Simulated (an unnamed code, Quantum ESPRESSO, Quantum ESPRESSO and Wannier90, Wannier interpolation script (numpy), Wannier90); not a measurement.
# Berry curvature and Hall response of free-standing triangular Co monolayer, spacing 3.0 A

How large a transverse current does the Berry curvature of free-standing triangular Co monolayer, spacing 3.0 A drive, and how does it follow the filling?

Main program and level: Quantum ESPRESSO and Wannier90; PBE, plane waves, spinors with spin–orbit coupling; Wannier interpolation.

## 1. The structure

The cell holds 1 atom: 1 Co. Cell: a = 3.000 Å, b = 3.000 Å, c = 14.000 Å, α = 90.0°, β = 90.0°, γ = 120.0°. model lattice. Vacuum lies along c.

 

## 2. The state with spin–orbit coupling

Without spin–orbit coupling the anomalous Hall conductivity of a collinear magnet vanishes, so the run uses two-component states. It also sets the energy scale for the windows of the Wannier step. With the coupling on, the direction of the moments lowers the symmetry and decides which components may be finite.

Starting order: parallel moments, majority spin along (0.00, 0.00, 1.00).

Input file scf.in:

```
&control
  calculation = 'scf', prefix = 'w', outdir = './tmp', pseudo_dir = './pseudo'
/
&system
  ibrav = 0, nat = 1, ntyp = 1
  ecutwfc = 82
  occupations = 'smearing', smearing = 'fd', degauss = 0.003675
  nbnd = 29
  noncolin = .true., lspinorb = .true.
  starting_magnetization(1) = 0.176, angle1(1) = 0.0000, angle2(1) = 0.0000
/
&electrons
  conv_thr = 1e-09, mixing_beta = 0.2, mixing_mode = 'plain', electron_maxstep = 100
/
CELL_PARAMETERS angstrom
 3.00000000 0.00000000 0.00000000
 -1.50000000 2.59807600 0.00000000
 0.00000000 0.00000000 14.00000000
ATOMIC_SPECIES
 Co 1.0 Co.upf
ATOMIC_POSITIONS crystal
 Co 0.00000000 0.00000000 0.50000000
K_POINTS automatic
 10 10 1 0 0 0
```

Command:

```
OMP_NUM_THREADS=1 mpirun -n 2 pw.x -nk 2 -in scf.in > scf.out
```

Log:

```text
[excerpt: banner, timings and solver notes left out]
Program PWSCF v.7.5 starts
     bravais-lattice index     =            0
     lattice parameter (alat)  =       5.6692  a.u.
     unit-cell volume          =     736.3728 (a.u.)^3
     number of atoms/cell      =            1
     number of atomic types    =            1
     number of electrons       =        17.00
     number of Kohn-Sham states=           29
     kinetic-energy cutoff     =      82.0000  Ry
     charge density cutoff     =     328.0000  Ry
     scf convergence threshold =      1.0E-09
     mixing beta               =       0.2000
     number of iterations used =            8  plain     mixing
     Exchange-correlation= PBE
                           (   1   4   3   4   0   0   0)
     Noncollinear calculation with spin-orbit
     celldm(1)=   5.669178  celldm(2)=   0.000000  celldm(3)=   0.000000
     celldm(4)=   0.000000  celldm(5)=   0.000000  celldm(6)=   0.000000
     crystal axes: (cart. coord. in units of alat)
               a(1) = (   1.000000   0.000000   0.000000 )
               a(2) = (  -0.500000   0.866025   0.000000 )
               a(3) = (   0.000000   0.000000   4.666667 )
     reciprocal axes: (cart. coord. in units 2 pi/alat)
               b(1) = (  1.000000  0.577350 -0.000000 )
               b(2) = (  0.000000  1.154701  0.000000 )
               b(3) = (  0.000000 -0.000000  0.214286 )
     PseudoPot. # 1 for Co read from file:
     ./pseudo/Co.upf
     Pseudo is Norm-conserving + core correction, Zval = 17.0
     Generated using ONCVPSP code by D. R. Hamann
     atomic species   valence    mass     pseudopotential
     Co               17.00     1.00000     Co( 1.00)
     24 Sym. Ops., with inversion, found
   Cartesian axes
     site n.     atom                  positions (alat units)
         1        Co     tau(   1) = (   0.0000000   0.0000000   2.3333333  )
     number of k points=    14  Fermi-Dirac smearing, width (Ry)=  0.0037
                       cart. coord. in units 2pi/alat
        k(    1) = (   0.0000000   0.0000000   0.0000000), wk =   0.0100000
        k(    2) = (   0.0000000   0.1154701   0.0000000), wk =   0.0600000
        k(    3) = (   0.0000000   0.2309401   0.0000000), wk =   0.0600000
        k(    4) = (   0.0000000   0.3464102   0.0000000), wk =   0.0600000
        k(    5) = (   0.0000000   0.4618803   0.0000000), wk =   0.0600000
        k(    6) = (   0.0000000  -0.5773503   0.0000000), wk =   0.0300000
        k(    7) = (   0.1000000   0.1732051   0.0000000), wk =   0.0600000
        k(    8) = (   0.1000000   0.2886752   0.0000000), wk =   0.1200000
[... cut ...]
          k = 0.2000 0.3464 0.0000 (  9224 PWs)   bands (ev):
   -97.9841 -95.8661 -62.1184 -61.8492 -60.6328 -59.3284 -58.8900 -58.4369
    -4.5978  -4.5336  -4.5178  -4.1660  -4.0934  -3.4886  -2.6810  -2.6454
    -2.4923  -2.0147  -1.9169  -1.2193   2.0849   2.3521   4.6262   4.6736
     5.8819   5.9349   6.0226   6.1263   6.5058
          k = 0.2000 0.4619 0.0000 (  9235 PWs)   bands (ev):
   -97.9836 -95.8656 -62.1214 -61.8491 -60.6365 -59.3316 -58.8897 -58.4410
    -4.6469  -4.5872  -4.3316  -4.2447  -3.9959  -2.9407  -2.5333  -2.4160
    -2.0297  -1.9192  -1.1005  -0.2956   3.5699   3.6025   3.8674   4.0004
     5.8457   6.1114   6.2705   6.2803   7.3816
          k = 0.2000 0.5774 0.0000 (  9240 PWs)   bands (ev):
   -97.9834 -95.8654 -62.1225 -61.8492 -60.6378 -59.3328 -58.8896 -58.4425
    -4.6859  -4.6011  -4.2790  -4.2606  -3.9481  -2.9508  -2.5374  -2.1172
    -2.0795  -1.8944   0.7058   1.0348   1.3327   2.0245   4.8643   5.1829
     5.6025   5.9324   6.6835   6.7573   8.0929
          k = 0.3000 0.5196 0.0000 (  9252 PWs)   bands (ev):
   -97.9834 -95.8653 -62.1229 -61.8492 -60.6384 -59.3332 -58.8896 -58.4432
    -4.5323  -4.4490  -4.3703  -4.3128  -4.1494  -2.6520  -2.4455  -2.4350
    -2.2136  -1.8880   0.8019   1.3357   2.9696   3.2708   3.4344   3.6392
     5.1212   5.4481   7.6744   7.8171   8.0148
     the Fermi energy is    -2.0295 ev
!    total energy              =    -305.82729291 Ry
     estimated scf accuracy    <          5.7E-10 Ry
     smearing contrib. (-TS)   =      -0.00283548 Ry
     internal energy E=F+TS    =    -305.82445743 Ry
     The total energy is F=E-TS. E is the sum of the following terms:
     one-electron contribution =    -644.21015949 Ry
     hartree contribution      =     321.31404490 Ry
     xc contribution           =     -55.80100194 Ry
     ewald contribution        =      72.87265910 Ry
     total magnetization       =    -0.00    -0.00     2.14 Bohr mag/cell
     absolute magnetization    =     2.31 Bohr mag/cell
     convergence has been achieved in  17 iterations
     XML data file, charge density, pseudopotentials, collected wavefunctions
     Called by init_run:
     Called by electrons:
     Called by c_bands:
     Called by *egterg:
     Called by h_psi:
                                        0.00s GPU  (     442 calls)
     General routines
     Parallel routines
=------------------------------------------------------------------------------=
   JOB DONE.
=------------------------------------------------------------------------------=
=------------------------------------------------------------------------------=
   JOB DONE.
=------------------------------------------------------------------------------=
```

Wall time 1.8 min (2 MPI ranks of Arm Neoverse V1, shared host); 3.6 min of CPU time.

This step gave:

| Property | Result |
| --- | --- |
| Fermi energy | -2.030 eV |
| magnetization | 0, 0, 2.14 μB |
| absolute magnetization | 2.31 μB |

Spin moment in the sphere by atom:

| atom | x (μB) | y (μB) | z (μB) | size |
| --- | --- | --- | --- | --- |
| Co1 | 0.00 | 0.00 | 2.20 | 2.20 |

The run ends ferromagnetic, in the typed pattern.

## 3. States along a path

A path that lies mostly off the mesh serves as the test of the interpolation.

Input file bands.in:

```
&control
  calculation = 'bands', prefix = 'w', outdir = './tmp', pseudo_dir = './pseudo', verbosity = 'low'
/
&system
  ibrav = 0, nat = 1, ntyp = 1
  ecutwfc = 82
  occupations = 'smearing', smearing = 'fd', degauss = 0.003675
  nbnd = 29
  noncolin = .true., lspinorb = .true.
  starting_magnetization(1) = 0.176, angle1(1) = 0.0000, angle2(1) = 0.0000
/
&electrons
  conv_thr = 1e-09, mixing_beta = 0.2, mixing_mode = 'plain', electron_maxstep = 100, diago_full_acc = .true.
/
CELL_PARAMETERS angstrom
 3.00000000 0.00000000 0.00000000
 -1.50000000 2.59807600 0.00000000
 0.00000000 0.00000000 14.00000000
ATOMIC_SPECIES
 Co 1.0 Co.upf
ATOMIC_POSITIONS crystal
 Co 0.00000000 0.00000000 0.50000000
K_POINTS crystal_b
4
 0.00000000 0.00000000 0.00000000 10
 0.50000002 -0.00000002 0.00000000 10
 0.33333334 0.33333330 0.00000000 10
 0.00000000 0.00000000 0.00000000 10
```

Command:

```
OMP_NUM_THREADS=1 mpirun -n 2 pw.x -nk 2 -in bands.in > bands.out
```

Log:

```text
[excerpt: banner, timings and solver notes left out]
[banner, memory and clock lines left out]
     bravais-lattice index     =            0
     lattice parameter (alat)  =       5.6692  a.u.
     unit-cell volume          =     736.3728 (a.u.)^3
     number of atoms/cell      =            1
     number of atomic types    =            1
     number of electrons       =        17.00
     number of Kohn-Sham states=           29
     kinetic-energy cutoff     =      82.0000  Ry
     charge density cutoff     =     328.0000  Ry
     Exchange-correlation= PBE
[...]
-2.2775  -2.1305  -1.8068  -1.6902  -0.8234  -0.7000   2.1085   2.1353
     3.2148   3.2983   3.6720   3.7148   6.7355
          k = 0.0000 0.0000 0.0000 (  9239 PWs)   bands (ev):
   -97.9855 -95.8676 -62.1065 -61.8490 -60.6182 -59.3154 -58.8907 -58.4206
    -6.2571  -6.0321  -4.4925  -4.3418  -4.1898  -4.0479  -3.9665  -2.3960
    -2.2767  -2.1373  -1.7366  -1.6594  -0.9227  -0.8569   2.0372   2.0628
     3.1361   3.2214   3.6007   3.6452   6.6571
     XML data file, pseudopotentials, collected wavefunctions
                                        0.00s GPU  (    1037 calls)
                                        0.00s GPU  (    1037 calls)
```

Elapsed: 1.9 min, on 2 MPI ranks; 3.8 min of CPU time.

## 4. States on the Wannier mesh

This interface needs every point of a uniform mesh, without symmetry, and many empty states for the outer window.

Input file nscf.in:

```
&control
  calculation = 'nscf', prefix = 'w', outdir = './tmp', pseudo_dir = './pseudo', verbosity = 'low'
/
&system
  ibrav = 0, nat = 1, ntyp = 1
  ecutwfc = 82
  occupations = 'smearing', smearing = 'fd', degauss = 0.003675
  nbnd = 89
  noncolin = .true., lspinorb = .true.
  starting_magnetization(1) = 0.176, angle1(1) = 0.0000, angle2(1) = 0.0000
  nosym = .true., noinv = .true.
/
&electrons
  conv_thr = 1e-09, mixing_beta = 0.2, mixing_mode = 'plain', electron_maxstep = 100, diago_full_acc = .true.
/
CELL_PARAMETERS angstrom
 3.00000000 0.00000000 0.00000000
 -1.50000000 2.59807600 0.00000000
 0.00000000 0.00000000 14.00000000
ATOMIC_SPECIES
 Co 1.0 Co.upf
ATOMIC_POSITIONS crystal
 Co 0.00000000 0.00000000 0.50000000
K_POINTS crystal
25
 0.0000000000 0.0000000000 0.0000000000 0.04000000
 0.0000000000 0.2000000000 0.0000000000 0.04000000
 0.0000000000 0.4000000000 0.0000000000 0.04000000
 ... (the rest of the uniform mesh)
```

Command:

```
OMP_NUM_THREADS=1 mpirun -n 2 pw.x -nk 2 -in nscf.in > nscf.out
```

Log:

```text
[excerpt: banner, timings and solver notes left out]
[banner, memory and clock lines left out]
     bravais-lattice index     =            0
     lattice parameter (alat)  =       5.6692  a.u.
     unit-cell volume          =     736.3728 (a.u.)^3
     number of atoms/cell      =            1
     number of atomic types    =            1
     number of electrons       =        17.00
     number of Kohn-Sham states=           89
     kinetic-energy cutoff     =      82.0000  Ry
     charge density cutoff     =     328.0000  Ry
[...]
18.3927  18.4243  18.4329  18.4392  18.4836  18.5132  18.5306  18.5347
    19.3661  19.5988  20.9820  21.1843  21.4704  21.4969  22.0440  22.0739
    23.5481  23.5577  23.6280  23.6551  23.6976  23.7369  23.9727  23.9938
    24.1563  24.2064  24.4947  24.6400  26.8405  26.9032  26.9791  27.0332
    28.0433
     the Fermi energy is    -2.0276 ev
     (compare with:    -2.0295 eV, computed in scf)
     XML data file, pseudopotentials, collected wavefunctions
                                        0.00s GPU  (     681 calls)
                                        0.00s GPU  (     681 calls)
```

It took 6.6 min on 2 MPI ranks; 13 min of CPU time.

## 5. The interface to Wannier90

Overlaps between neighbouring points give spreads and the position operator; the spin matrices serve the spin current.

Input file pw2wan.in:

```
&inputpp
  outdir = './tmp', prefix = 'w', seedname = 'w'
  write_mmn = .true., write_amn = .true., write_spn = .true., spn_formatted = .true.
/
```

Command:

```
OMP_NUM_THREADS=1 mpirun -n 2 pw2wannier90.x -in pw2wan.in > pw2wannier90.out
```

Log:

```text
[excerpt: banner, timings and solver notes left out]
[banner, memory and clock lines left out]
     Reading nscf_save data
     ./tmp/w.save/
     IMPORTANT: XC functional enforced from input :
     Exchange-correlation= PBE
                           (   1   4   3   4   0   0   0)
     Any further DFT definition will be discarded
     Please, verify this is what you really want
     Reading collected, re-writing distributed wavefunctions
      Spin CASE ( non-collinear )
  Wannier mode is: standalone
  -----------------
  *** Reading nnkp
  -----------------
[...]
0.000000    0.000000    2.333333  1  1  1    1.000000
[... cut ...]
  *** Compute  A projections
  Number of local k points =       25
  AMN calculated
  ---------------
  *** Compute  M
  ---------------
  Number of local k points =       25
  MMN calculated
  ------------------
  *** Compute  Spin
  ------------------
  Number of local k points =       25
  SPIN calculated
  *** Orbital terms are not computed
  *** SHC terms are not computed
  ----------------
  *** Write bands
  ----------------
  *** Plot info is not printed
  *** Parity info is not printed
  ------------
  *** Stop pp
  ------------
     Internal routines:
     Internal routines:
```

It took 65 s on 2 MPI ranks; 2.2 min of CPU time.

## 6. Subspace and localisation

Wannier90 first disentangles the subspace, then fixes the gauge.

Input file w.win:

```
num_wann = 18
num_bands = 81
exclude_bands = 1-8
dis_win_max = 25.59
dis_froz_max = 0.97
dis_num_iter = 200
dis_conv_tol = 1e-7
dis_mix_ratio = 0.8
num_iter = 200
conv_tol = 1e-6
conv_window = 4
num_print_cycles = 50
guiding_centres = true
spinors = true
spn_formatted = true
write_u_matrices = true
begin projections
f=0.000000,0.000000,0.500000:s;p;d
end projections
begin unit_cell_cart
ang
 3.00000000 0.00000000 0.00000000
 -1.50000000 2.59807600 0.00000000
 0.00000000 0.00000000 14.00000000
end unit_cell_cart
begin atoms_frac
Co 0.00000000 0.00000000 0.50000000
end atoms_frac
mp_grid = 5 5 1
begin kpoints
 0.0000000000 0.0000000000 0.0000000000
 0.0000000000 0.2000000000 0.0000000000
 0.0000000000 0.4000000000 0.0000000000
 ... (the rest of the uniform mesh)
end kpoints
```

Command:

```
OMP_NUM_THREADS=1 mpirun -n 2 wannier90.x w > wannier90.out
```

Log:

```text
[excerpt: banners, tables of k-points and intermediate centres left out]
                                    SYSTEM
                                    ------
                              Lattice Vectors (Ang)
                    a_1     3.000000   0.000000   0.000000
                    a_2    -1.500000   2.598076   0.000000
                    a_3     0.000000   0.000000  14.000000
                   Unit Cell Volume:     109.11919  (Ang^3)
                        Reciprocal-Space Vectors (Ang^-1)
                    b_1     2.094395   1.209200  -0.000000
                    b_2     0.000000   2.418399   0.000000
                    b_3     0.000000  -0.000000   0.448799
 *----------------------------------------------------------------------------*
 |   Site       Fractional Coordinate          Cartesian Coordinate (Ang)     |
 +----------------------------------------------------------------------------+
 | co   1   0.00000   0.00000   0.50000   |    0.00000   0.00000   7.00000    |
 *----------------------------------------------------------------------------*
                                ------------
                                K-POINT GRID
                                ------------
             Grid size =  5 x  5 x  1      Total points =   25
 *---------------------------------- MAIN ------------------------------------*
 |  Number of Wannier Functions               :                18             |
 |  Number of Objective Wannier Functions     :                18             |
 |  Number of input Bloch states              :                81             |
 |  Output verbosity (1=low, 5=high)          :                 1             |
[... cut ...]
 +---------------------------------------------------------------------+<-- DIS
[... further iterations ...]
             <<<      Delta < 1.000E-07  over  3 iterations     >>>
             <<< Disentanglement convergence criteria satisfied >>>
        Final Omega_I    14.36742887 (Ang^2)
 +----------------------------------------------------------------------------+
 Writing checkpoint file w.chk... done
 *------------------------------- WANNIERISE ---------------------------------*
[... further iterations ...]
 Initial State
[... further iterations ...]
    100    -0.501E-02     0.0724445170       18.6313990102       2.39  <-- CONV
    150    -0.257E-03     0.0214479235       18.5365014070       2.68  <-- CONV
    200    -0.339E-05     0.0019093947       18.5330887357       2.96  <-- CONV
 Final State
  WF centre and spread    1  (  0.003391, -0.003860, -6.192720 )     1.50713209
  WF centre and spread    2  (  0.000628,  0.003243,  6.151513 )     1.55584925
  WF centre and spread    3  ( -0.007519,  0.003797,  6.192725 )     1.50713088
  WF centre and spread    4  ( -0.000680, -0.003352, -6.151485 )     1.55588278
  WF centre and spread    5  (  0.564854,  0.048936,  6.994391 )     1.17469977
  WF centre and spread    6  (  0.595200,  0.050128, -6.999000 )     1.17302850
  WF centre and spread    7  (  0.045373, -0.562129,  6.995433 )     1.16922335
  WF centre and spread    8  ( -0.050573,  0.595130, -6.996380 )     1.17169057
  WF centre and spread    9  ( -0.051076,  0.561005, -6.995217 )     1.16826977
  WF centre and spread   10  ( -0.595001, -0.050728,  6.998912 )     1.17310714
  WF centre and spread   11  (  0.000877,  0.000003,  7.000000 )     0.48225402
  WF centre and spread   12  ( -0.000003,  0.000000, -6.999932 )     0.56683323
  WF centre and spread   13  (  0.000002,  0.000014,  6.999798 )     0.48223968
  WF centre and spread   14  ( -0.000000,  0.000027, -6.999986 )     0.56683324
  WF centre and spread   15  ( -0.558425, -0.047628, -6.994463 )     1.16510165
  WF centre and spread   16  (  0.050368, -0.594779,  6.996363 )     1.17121763
  WF centre and spread   17  (  0.002649, -0.000132, -6.999946 )     0.44681414
  WF centre and spread   18  (  0.000054,  0.000326,  6.999996 )     0.49578105
  Sum of centres and spreads (  0.000119,  0.000002,  0.000003 )    18.53308874
         Spreads (Ang^2)       Omega I      =    14.367428869
        ================       Omega D      =     0.018574220
                               Omega OD     =     4.147085647
    Final Spread (Ang^2)       Omega Total  =    18.533088736
 Writing checkpoint file w.chk... done
 *---------------------------------------------------------------------------*
 |                               PLOTTING                                    |
 *---------------------------------------------------------------------------*
 *===========================================================================*
 *===========================================================================*
 All done: wannier90 exiting
```

Read from the output:

```yaml
gauge_invariant_spread: 14.37 Å²
diagonal_spread: 0.01857 Å²
off_diagonal_spread: 4.147 Å²
total_spread: 18.53 Å²
```

(Continued in part 2 of 3.)

[Logs and program files are shortened in this print: banners, set-up blocks, solver, clock and traceback lines can be left out without a mark of their own.]

[Logs are printed without paths, hosts, clocks, repeated set-up lines and the standing remarks that a program may print on its own settings, such as how far it seeks lower states.]

[Hosts, paths, dates, database ids (printed as entryN), source tags and the programs' standing remarks are cut or masked in the printed files.]

[Where a cell is said to come from a database of computed structures, the database is the Materials Project.]

[Lattice constants of own cells that a recipe calls measured were typed without a cited source.]
